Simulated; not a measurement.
# Stack of 2H-MoS2 under 2H-WS2, upper layer turned by 180° in a perpendicular field, part 3 of 3

Wanted: the out-of-plane response of the stack of 2H-MoS2 under 2H-WS2, upper layer turned by 180°. A positive field points along +c.

Plane-wave DFT, PBE-D3(BJ), built-in PAW.

So far. Step 8 (Atoms held, field 0.2 V/Å): The dipole is 0.100 e·Å, 0.0981 e·Å from its value without field, and the gap 1.096 eV. Step 9 (Single point, field -0.2 V/Å): The dipole is -0.0961 e·Å, -0.0981 e·Å from its value without field, and the gap 1.281 eV.

## Step 10: Atoms held, field 0.3 V/Å

Contents of input.yaml:

```yaml
crystal:
  lattice:
    - [3.1543227114, 0.0, 0.0]
    - [-1.5771613557, 2.7317235998, 0.0]
    - [0.0, 0.0, 27.2167471514]
  atoms:
    - { symbol: S, position: [0.3333333333, 0.6666666667, 0.3306787527] }
    - { symbol: Mo, position: [0.0, 0.0, 0.3882418844] }
    - { symbol: S, position: [0.3333333333, 0.6666666667, 0.4457418082] }
    - { symbol: S, position: [0.0, 0.0, 0.5534686992] }
    - { symbol: W, position: [0.3333333333, 0.6666666667, 0.6113641565] }
    - { symbol: S, position: [0.0, 0.0, 0.6693212473] }
kpoints:
  mp_grid: { grid: [18, 18, 1] }
  band_path:
    path: [[0, 0, 0], [0.5, 0, 0], [0.33333333, 0.33333333, 0], [0, 0, 0]]
    npoints: 16
hamiltonian:
  xc: pbe
  dispersion: d3bj
scf:
  occupations: { method: fermi_dirac, width: 0.02585 }
  convergence: { dr2_threshold: 1.0e-10 }
efield:
  axis: 3
  dipole_correction: true
  ramp_position: 0.9514
  ramp_width: 0.0971
  amplitude: 0.3
output:
  write_potential: true
  write_density: true
  volumetric_format: npy
```

On the command line:

```bash
> dft run input.yaml --threads 2 --pin off --max-ram 4096MiB --backend cpu --events-out ev --progress --plain --runs-dir out
```

Numbers of over 12 decimals in the logs are rounded to 6 here.

The log of the run:

```text
[...]
Crystal: 6 atoms, lattice volume = 234.520 Å³
Basis set: ecut = 420 eV, 4531 PW (Γ)
Bands: 32, of which v1, the nominal top of the filled ones, is band 26 counted from 1 (25 counted from 0)
Symmetry: 6 space group operations
[...]
k-points: 37 of 324 (time reversal used)
[...]
k-point 0: bands = [... 22 lower, 0.3593, 0.3593, 1.3550, 2.1921, 4.2810, 4.2810, 4.5107, 4.5107, ... 2 higher]
  k-point 1: bands = [... 22 lower, 0.2732, 0.5490, 1.3500, 2.1252, 4.2139, 4.3648, 4.3951, 4.4551, ... 2 higher]
  k-point 2: bands = [... 22 lower, 0.2845, 0.6834, 1.3060, 1.9122, 4.0611, 4.1521, 4.3075, 4.5808, ... 2 higher]
  k-point 36: bands = [... 22 lower, -0.6881, -0.4756, 1.4379, 1.9172, 3.2272, 3.8626, 4.3490, 5.0366, ... 2 higher]
[key lines of the parts left out:]
SCF converged after 15 iterations
Free energy (F): -18956.426243 eV
Fermi energy:    2.703190 eV
Dipole field:    D = 0.115070 V/Å  (p = 0.149136 e·Å, saw-weighted, corrected)
```

Elapsed: 48 s, on 2 threads of AMD EPYC (Zen 3), shared host; peak memory 0.65 GiB; 93 s of CPU time.

The dipole is 0.149 e·Å, 0.147 e·Å from its value without field, and the gap 1.035 eV.

## Step 11: Single point, field -0.3 V/Å

Edit input.yaml of step 10 so:

```diff
@@ -28,3 +28,3 @@
   ramp_width: 0.0971
-  amplitude: 0.3
+  amplitude: -0.3
 output:
```

The log of the run:

```text
[...]
Crystal: 6 atoms, lattice volume = 234.520 Å³
Basis set: ecut = 420 eV, 4531 PW (Γ)
Bands: 32, of which v1, the nominal top of the filled ones, is band 26 counted from 1 (25 counted from 0)
Symmetry: 6 space group operations
[...]
k-points: 37 of 324 (time reversal used)
[...]
k-point 0: bands = [... 22 lower, 0.2660, 0.2676, 1.3970, 2.1508, 4.5430, 4.5430, 4.5941, 4.5941, ... 2 higher]
  k-point 1: bands = [... 22 lower, 0.2040, 0.5611, 1.3932, 2.0824, 4.4849, 4.5376, 4.5941, 4.6001, ... 2 higher]
  k-point 2: bands = [... 22 lower, 0.2387, 0.7308, 1.3567, 1.8625, 4.2757, 4.3765, 4.4012, 4.4928, ... 2 higher]
  k-point 36: bands = [... 22 lower, -0.6824, -0.4512, 1.6136, 1.7437, 3.4970, 3.5946, 4.4969, 5.1455, ... 2 higher]
[key lines of the parts left out:]
SCF converged after 15 iterations
Free energy (F): -18956.425062 eV
Fermi energy:    2.768301 eV
Dipole field:    D = -0.111994 V/Å  (p = -0.145149 e·Å, saw-weighted, corrected)
```

The job ended after 51 s (2 threads; peak memory 0.65 GiB; 1.7 min of CPU time).

The dipole is -0.145 e·Å, -0.147 e·Å from its value without field, and the gap 1.279 eV.

## Step 12: Single point, field 0.4 V/Å

Edit input.yaml of step 11 so:

```diff
@@ -26,5 +26,5 @@
   dipole_correction: true
-  ramp_position: 0.9514
-  ramp_width: 0.0971
-  amplitude: -0.3
+  ramp_position: 0.9173
+  ramp_width: 0.1653
+  amplitude: 0.4
 output:
```

The log of the run:

```text
[...]
Crystal: 6 atoms, lattice volume = 234.520 Å³
Basis set: ecut = 420 eV, 4531 PW (Γ)
Bands: 32, of which v1, the nominal top of the filled ones, is band 26 counted from 1 (25 counted from 0)
Symmetry: 6 space group operations
[...]
k-points: 37 of 324 (time reversal used)
[...]
k-point 0: bands = [... 22 lower, 0.4011, 0.4011, 1.3396, 2.2097, 4.2339, 4.2339, 4.4653, 4.4653, ... 2 higher]
  k-point 1: bands = [... 22 lower, 0.3150, 0.5678, 1.3353, 2.1436, 4.1654, 4.3176, 4.3489, 4.4099, ... 2 higher]
  k-point 2: bands = [... 22 lower, 0.2657, 0.6897, 1.2898, 1.9345, 4.0062, 4.1135, 4.2618, 4.5360, ... 2 higher]
  k-point 36: bands = [... 22 lower, -0.7229, -0.4376, 1.3922, 1.9578, 3.1806, 3.9043, 4.3124, 4.9899, ... 2 higher]
[key lines of the parts left out:]
SCF converged after 17 iterations
Free energy (F): -18956.443613 eV
Fermi energy:    2.689250 eV
Dipole field:    D = 0.152987 V/Å  (p = 0.198277 e·Å, saw-weighted, corrected)
```

The job ended after 54 s (2 threads; peak memory 0.65 GiB; 1.7 min of CPU time).

The dipole is 0.198 e·Å, 0.196 e·Å from its value without field, and the gap 0.971 eV.

## Step 13: Single point, field -0.4 V/Å

Edit input.yaml of step 12 so:

```diff
@@ -28,3 +28,3 @@
   ramp_width: 0.1653
-  amplitude: 0.4
+  amplitude: -0.4
 output:
```

The log of the run:

```text
[...]
Crystal: 6 atoms, lattice volume = 234.520 Å³
Basis set: ecut = 420 eV, 4531 PW (Γ)
Bands: 32, of which v1, the nominal top of the filled ones, is band 26 counted from 1 (25 counted from 0)
Symmetry: 6 space group operations
[...]
k-points: 37 of 324 (time reversal used)
[...]
k-point 0: bands = [... 22 lower, 0.3084, 0.3084, 1.3937, 2.1565, 4.5447, 4.5447, 4.5792, 4.5792, ... 2 higher]
  k-point 1: bands = [... 22 lower, 0.2305, 0.5811, 1.3908, 2.0887, 4.4841, 4.5235, 4.5652, 4.5869, ... 2 higher]
  k-point 2: bands = [... 22 lower, 0.2099, 0.7476, 1.3536, 1.8722, 4.2372, 4.3928, 4.4265, 4.4674, ... 2 higher]
  k-point 36: bands = [... 22 lower, -0.7077, -0.4102, 1.5794, 1.7735, 3.5397, 3.5476, 4.5028, 5.1348, ... 2 higher]
[key lines of the parts left out:]
SCF converged after 15 iterations
Free energy (F): -18956.442030 eV
Fermi energy:    2.767315 eV
Dipole field:    D = -0.149864 V/Å  (p = -0.194229 e·Å, saw-weighted, corrected)
```

Wall time 47 s (2 threads); peak memory 0.64 GiB.

The dipole is -0.194 e·Å, -0.196 e·Å from its value without field, and the gap 1.264 eV.

## Step 14: Response, atoms held

This step: plane-wave DFT, PBE-D3(BJ), built-in PAW; response to a field along the normal, atoms held.

The dipoles give the slope, and the difference of two potentials shows where the field is screened.

Numbers from this step:

| Item | Value |
| --- | --- |
| equivalent conductor thickness p/(ε₀AE) | 10.30 Å |
| distance between the outer atoms | 9.217 Å |

Dipole of the cell against applied field:

```csv
applied field (V/Å),dipole of the cell (e·Å)
-0.400,-0.194
-0.300,-0.145
-0.200,-0.0961
-0.100,-0.0471
-0.050,-0.0226
0.000,0.00195
0.050,0.0265
0.100,0.0510
0.200,0.100
0.300,0.149
0.400,0.198
```

Local field over the applied field, running mean. From the potentials at -0.05 and 0.05 V/Å; running mean over 2.8 Å. Local field over applied field against z:

```
z (Å)  local field over applied field
    5                           0.996
    6                           0.965
    7                           0.802
    8                           0.494
    9                           0.194
   10                          0.0557
   11                          0.0462
   12                           0.128
   13                           0.249
   14                           0.261
   15                           0.155
   16                          0.0586
   17                          0.0494
   18                           0.150
   19                           0.422
   20                           0.742
   21                           0.947
   22                           0.993
   23                           0.999
```

The induced electron density oscillates, so the rows of the table below give means over windows of 3.12 Å about each position, cut where the curve ends. Its maxima inside the range that stand out by 2 % of the span (Å: e/Å³ per V/Å): 8.1: 0.00364, 9.2: 0.00105, 11.2: 3.5e-4, 14.2: 0.00216, 17.3: 5.7e-4. Its minima: 8.9: 9.0e-4, 9.9: -4.8e-4, 12.9: -0.00218, 16.0: -4.2e-4, 19.1: -0.00364.

Electrons, planar mean, per unit field. The induced electron density by z; means over each step:

```
z (Å)  induced electron density (e/Å³ per V/Å)
 5.67                                   2.5e-4
 8.79                                  0.00142
11.91                                  -6.7e-4
15.03                                   6.6e-4
18.15                                 -0.00124
21.27                                  -4.2e-4
```

The smaller of the gaps on the path and on the k-mesh, counted as 0 under 0.03 eV. The gap by applied field:

```
applied field (V/Å)  gap (eV)
             -0.400      1.26
             -0.300      1.28
             -0.200      1.28
             -0.100      1.26
             -0.050      1.23
              0.000      1.21
              0.050      1.18
              0.100      1.15
              0.200      1.10
              0.300      1.03
              0.400     0.971
```

By hand: between -0.05 and 0.05 V/Å the dipole changes by 0.04903 e·Å, a slope of 0.4903 e·Å²/V. A perfect conductor of thickness t has p = ε₀AEt, so t = 180.95 × 0.4903 / 8.617 = 10.30 Å (e/ε₀ = 180.95 V·Å, A in Å²).

The induced dipole is that of a conductor 10.30 Å thick.

## Step 15: Summary of results

```json
{
  "gap without field": "1.21 eV",
  "ionisation energy, upper face": "5.32 eV",
  "electron affinity, upper face": "4.11 eV",
  "step between the vacuum levels": "-0.0410 eV",
  "equivalent conductor thickness, atoms held": "10.3 Å"
}
```

What this shows: The induced dipole equals that of a perfect conductor 10.30 Å thick, while the outer atoms lie 9.22 Å apart; an out-of-plane ε follows only once a thickness t is chosen, by 1 − 1/ε = 10.30 Å / t. The two faces differ: the vacuum level above lies 0.04 eV lower than the one below. The gap goes from 1.21 eV to 1.26 eV at -0.4 V/Å. With the field reversed the gap is 0.97 eV at 0.4 V/Å. Semilocal functionals give gaps that are too small, and excitons are not included. Spin-orbit coupling is left out, which matters for the bands of elements this heavy.

[Logs are printed without paths, hosts, clocks, repeated set-up lines and the standing remarks that a program may print on its own settings, such as how far it seeks lower states.]

[Hosts, paths, dates, database ids (printed as entryN), source tags and the programs' standing remarks are cut or masked in the printed files.]

[Maps of the electrostatic potential energy from the program leave out the sawtooth potential of an applied field or a dipole correction, so their vacuum need not be flat; planar profiles and work functions include it.]
